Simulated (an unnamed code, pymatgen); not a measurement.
## What does CdPb2 look like in a diffractometer?

Space group P-3m1 (no. 164), a = 4.4135 Å, c = 5.6048 Å.

| site | atom | x | y | z |
| --- | --- | --- | --- | --- |
| 2d | Pb | 1/3 | 2/3 | 0.3146 |
| 1a | Cd | 0 | 0 | 0 |

A made-up structure: cell and coordinates come from a PBE relaxation of a made-up starting structure.

Q: Which lines appear with Cu Kα1 X-rays, λ = 1.54056 Å between 0° and 85°, and how strong are they (lines of intensity 1 or more; isotropic B of 0.55 Å² (Pb) and 0.48 Å² (Cd))?

```
2θ (°)   d (Å)      I  hkl
23.253  3.8222    4.2  100
28.237  3.1578  100.0  011
31.908  2.8024    2.3  002
39.855  2.2600   36.0  102
40.859  2.2068   35.0  110
48.699  1.8683    6.3  003
50.408  1.8088   19.6  201
52.756  1.7337    3.5  112
54.634  1.6785    2.3  013
58.400  1.5789   11.2  022
65.396  1.4259   14.8  113
66.819  1.3989   16.1  121
70.421  1.3359    1.1  203
71.677  1.3156    6.4  014
73.721  1.2841   10.8  212
74.398  1.2741    5.5  300
84.754  1.1428    1.3  123
```

The strongest lines are 011 at 28.24°, 102 at 39.85° and 110 at 40.86°. These are simulated lines (pymatgen; kinematic powder X-ray diffraction, neutral independent atoms without anomalous dispersion, Lorentz-polarisation factor of an unpolarised beam without monochromator). In this Laue class inequivalent planes fall at the same angle; a line is named by one strong member, which may differ between radiations.

Wall times of the underlying runs (CdPb2), all on 4 threads of Arm Neoverse V1, shared host:

| program | run | level | atoms | k-mesh | cutoff | wall time |
| --- | --- | --- | --- | --- | --- | --- |
| pymatgen | X-ray powder pattern | – | – | – | – | 1.7 s |
| unnamed code | cell relaxation | PBE | 3 | 7×7×5 | 420 eV | 11 s |

[Logs are printed without paths, hosts, clocks, repeated set-up lines and the standing remarks that a program may print on its own settings, such as how far it seeks lower states.]

[A formula made up here can match a known compound.]
